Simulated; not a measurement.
# MnCl2 (1T sheet): how robust is the cRPA U?, part 2 of 2

What does U in MnCl2 (1T sheet) depend on besides the window?

Constrained RPA on LDA, plane waves, PAW.

So far. Step 4 (Changed: 3×3×1 mesh): On the Mn t2g shell, screening brings the on-site interaction from 17.8 eV down to U = 3.31 eV.

## 6. Changed: sums over states on smooth products

Contents of input.yaml:

```yaml
crystal:
  lattice:
    - [0.0, 2.29430317, 2.29430317]
    - [2.29430317, -2.29430317, 0.0]
    - [17.24906183, 17.24906183, -17.24906183]
  atoms:
    - { symbol: Mn, position: [0.0, 0.0, 0.3186163725] }
    - { symbol: Cl, position: [0.3333333333, 0.6666666667, 0.3613355455] }
    - { symbol: Cl, position: [0.6666666667, 0.3333333333, 0.2758971995] }
  periodic: [true, true, false]
kpoints:
  mp_grid: { grid: [12, 12, 1] }
hamiltonian:
  xc: lda
scf:
  occupations: { method: gaussian, width: 0.08 }
  n_extra_bands: 19
  max_iter: 150
  lower_state_search: "off"
output:
  crpa:
    kmesh: [6, 6, 1]
    target_bands: [v3, v1]
    projections: [{ species: Mn, l: d, shell: 3, orbitals: [dxz, dyz, dxy] }]
    accuracy: sum_over_states
    pair_densities: pseudo
    n_empty_bands: 30
    ecut_chi: 136
```

On the command line:

```console
dft run input.yaml --threads 4 --pin off --max-ram 14745MiB --backend cpu --events-out ev --progress --plain --runs-dir out
```

Numbers of over 12 decimals in the logs are rounded to 6 here.

Output:

```text
[...]
Crystal: 3 atoms, lattice volume = 272.388 Å³
Basis set: ecut = 420 eV, 5415 PW (Γ)
Bands: 34, of which v1, the nominal top of the filled ones, is band 15 counted from 1 (14 counted from 0)
Symmetry: 12 space group operations
[...]
k-points: 19 of 144
[...]
k-point 18: bands = [... 11 lower, -9.7576, -5.1584, -4.6381, -4.6381, -3.5108, -3.5108, 1.7787, 2.6568, ... 15 higher]
  the weakly bound empty levels are not read free of the cell's end (no_gap_told)
[...]
χ-basis size per q: N_G = 939..1011
[...]
Site 0, 3D, 3 of 5 d orbitals (Wannier functions 1, 2, 3; wannier90's mr 2, 3, 5):
      screened: U = 3.2510 eV, U' = 2.1200 eV, J = 0.5171 eV
      bare: V = 17.3605 eV, V' = 16.1083 eV, J = 0.6067 eV
[...]
[key lines of the parts left out:]
SCF converged after 9 iterations
Free energy (F): -5930.771250 eV
Fermi energy:    -4.584543 eV
```

Run time: 10 s. Hardware: 4 threads of Arm Neoverse V1, shared host; peak memory 0.57 GiB; 37 s of CPU time.

This variant gives U = 3.25 eV against 2.96 eV. It is a finite sum over empty states with no bound on its error and stays out of the table below.

## 7. Changed: strain +3%

The cell differs from the one that the last finished run ended in (a 3.245 → 3.342 Å, b 3.245 → 3.342 Å).

input.yaml, the sections that differ from step 6:

```yaml
crystal:
  lattice:
    - [0.0, 2.3631322651, 2.3631322651]
    - [2.3631322651, -2.3631322651, 0.0]
    - [17.24906183, 17.24906183, -17.24906183]
  atoms:
    - { symbol: Mn, position: [0.0, 0.0, 0.3186163725] }
    - { symbol: Cl, position: [0.3333333333, 0.6666666667, 0.3613355455] }
    - { symbol: Cl, position: [0.6666666667, 0.3333333333, 0.2758971995] }
  periodic: [true, true, false]
output:
  crpa:
    kmesh: [6, 6, 1]
    target_bands: [v3, v1]
    projections: [{ species: Mn, l: d, shell: 3, orbitals: [dxz, dyz, dxy] }]
  local_orbitals:
    kmesh: [12, 12, 1]
    orbitals: [{ species: Mn, l: d, shell: 3, orbitals: [dxz, dyz, dxy] }]
    window: { bands: [v3, v1] }
    seedname: lo
# kpoints, hamiltonian, scf: as in step 6
```

Output:

```text
[...]
Crystal: 3 atoms, lattice volume = 288.977 Å³
Basis set: ecut = 420 eV, 5703 PW (Γ)
Bands: 34, of which v1, the nominal top of the filled ones, is band 15 counted from 1 (14 counted from 0)
Symmetry: 12 space group operations
[...]
k-points: 19 of 144
[...]
the weakly bound empty levels are not read free of the cell's end (no_gap_told)
[...]
χ-basis size per q: N_G = 1019..1059
[...]
Site 0, 3D, 3 of 5 d orbitals (Wannier functions 1, 2, 3; wannier90's mr 2, 3, 5):
      screened: U = 2.8971 eV, U' = 2.0246 eV, J = 0.4093 eV
      screened, to within: U = 5.0e-3 eV, U' = 5.0e-3 eV, J = 9.1e-4 eV
      bare: V = 17.6096 eV, V' = 16.3350 eV, J = 0.6190 eV
[...]
[key lines of the parts left out:]
SCF converged after 10 iterations
Free energy (F): -5930.707671 eV
Fermi energy:    -4.723478 eV
```

The job ended after 99 s (4 threads; peak memory 1.6 GiB; 6.2 min of CPU time).

This step gave:

```yaml
u: 2.897 eV
u_prime_inter_orbital: 2.025 eV
j: 0.4093 eV
bare_v: 17.61 eV
bare_j: 0.6190 eV
stated_bound_on_u: 0.004924 eV
u_over_bare_v: 0.1645
electrons_in_the_window: 5.000
head_of_the_constrained_inverse_dielectric_matrix: 0.5573
least_eigenvalue_of_the_projection_s_overlap: 0.8130
target_functions: 3
bands_in_the_sums: 30
r_m_s_miss_of_the_model_bands: 2.28e-4 eV
width_of_the_target_bands: 1.199 eV
weight_of_the_projected_orbitals_in_the_window: 0.9158
```

On the Mn t2g shell, screening brings the on-site interaction from 17.6 eV down to U = 2.90 eV.

## 8. Changed: strain +1.5%

The cell differs from the one that the last finished run ended in (a 3.342 → 3.293 Å, b 3.342 → 3.293 Å).

input.yaml: that of step 7 with these lines changed.

```diff
@@ -2,4 +2,4 @@
   lattice:
-    - [0.0, 2.3631322651, 2.3631322651]
-    - [2.3631322651, -2.3631322651, 0.0]
+    - [0.0, 2.3287177176, 2.3287177176]
+    - [2.3287177176, -2.3287177176, 0.0]
     - [17.24906183, 17.24906183, -17.24906183]
```

Output:

```text
[...]
Crystal: 3 atoms, lattice volume = 280.621 Å³
Basis set: ecut = 420 eV, 5583 PW (Γ)
Bands: 34, of which v1, the nominal top of the filled ones, is band 15 counted from 1 (14 counted from 0)
Symmetry: 12 space group operations
[...]
k-points: 19 of 144
[...]
the weakly bound empty levels are not read free of the cell's end (no_gap_told)
[...]
χ-basis size per q: N_G = 993..1035
[...]
Site 0, 3D, 3 of 5 d orbitals (Wannier functions 1, 2, 3; wannier90's mr 2, 3, 5):
      screened: U = 2.9328 eV, U' = 2.0632 eV, J = 0.4085 eV
      screened, to within: U = 4.7e-3 eV, U' = 4.7e-3 eV, J = 8.3e-4 eV
      bare: V = 17.4902 eV, V' = 16.2265 eV, J = 0.6131 eV
[...]
[key lines of the parts left out:]
SCF converged after 9 iterations
Free energy (F): -5930.754345 eV
Fermi energy:    -4.653665 eV
```

Elapsed: 98 s, on 4 threads; peak memory 1.6 GiB; 6.2 min of CPU time.

This step gave:

| Property | Result |
| --- | --- |
| U | 2.933 eV |
| U prime (inter-orbital) | 2.063 eV |
| J | 0.4085 eV |
| bare V | 17.49 eV |
| bare J | 0.6131 eV |
| stated bound on U | 0.004648 eV |
| U over bare V | 0.1677 |
| electrons in the window | 5.000 |
| head of the constrained inverse dielectric matrix | 0.5574 |
| least eigenvalue of the projection's overlap | 0.8090 |
| target functions | 3 |
| bands in the sums | 30 |
| r.m.s. miss of the model bands | 3.08e-4 eV |
| width of the target bands | 1.323 eV |
| weight of the projected orbitals in the window | 0.9103 |

On the Mn t2g shell, screening brings the on-site interaction from 17.5 eV down to U = 2.93 eV.

## 9. Side by side

Times are wall times on 4 threads of Arm Neoverse V1, shared host, good to a factor of about two.

| run | bare V (eV) | U (eV) | J (eV) | bound on U (eV) | width (eV) | time |
| --- | --- | --- | --- | --- | --- | --- |
| target window | 17.36 | 2.961 | 0.407 | 0.0047 | 1.47 | 1.7 min |
| 9×9×1 mesh | 17.33 | 2.923 | 0.406 | 0.0046 | 1.47 | 5.1 min |
| 3×3×1 mesh | 17.84 | 3.305 | 0.428 | 0.0057 | 1.47 | 29 s |
| strain +3% | 17.61 | 2.897 | 0.409 | 0.0049 | 1.20 | 99 s |
| strain +1.5% | 17.49 | 2.933 | 0.409 | 0.0046 | 1.32 | 98 s |

## 10. What came out

```yaml
target_window: U 2.96 eV, J 0.41 eV
9x9x1_mesh: U 2.92 eV, J 0.41 eV
3x3x1_mesh: U 3.31 eV, J 0.43 eV
strain_plus_3: U 2.90 eV, J 0.41 eV
strain_plus_1p5: U 2.93 eV, J 0.41 eV
```

What this shows: 9×9×1 mesh moves U by −0.04 eV at 3.0 times the time. 3×3×1 mesh moves U by +0.34 eV at 0.28 times the time. Strain +3% moves U by −0.06 eV. Strain +1.5% moves U by −0.03 eV. The printed bound covers the solver alone, not the mesh. The parent state is non-magnetic and the interaction static (zero frequency); U depends on the window and the orbitals, so it belongs to this model alone. A model of the t2g bands alone assumes low spin; where the ion is high-spin, as for many Cr, Mn, Fe and Co compounds, the eg bands are needed too.

[Paths, hosts, dates, memory and timing lines, banners, echoed tables and standing remarks are left out of the program output.]

[Logs are printed without paths, hosts, clocks, repeated set-up lines and the standing remarks that a program may print on its own settings, such as how far it seeks lower states.]

[Runs of the session that timed out or met a known fault of the program may be left out.]

[Hosts, paths, dates, database ids (printed as entryN), source tags and the programs' standing remarks are cut or masked in the printed files.]
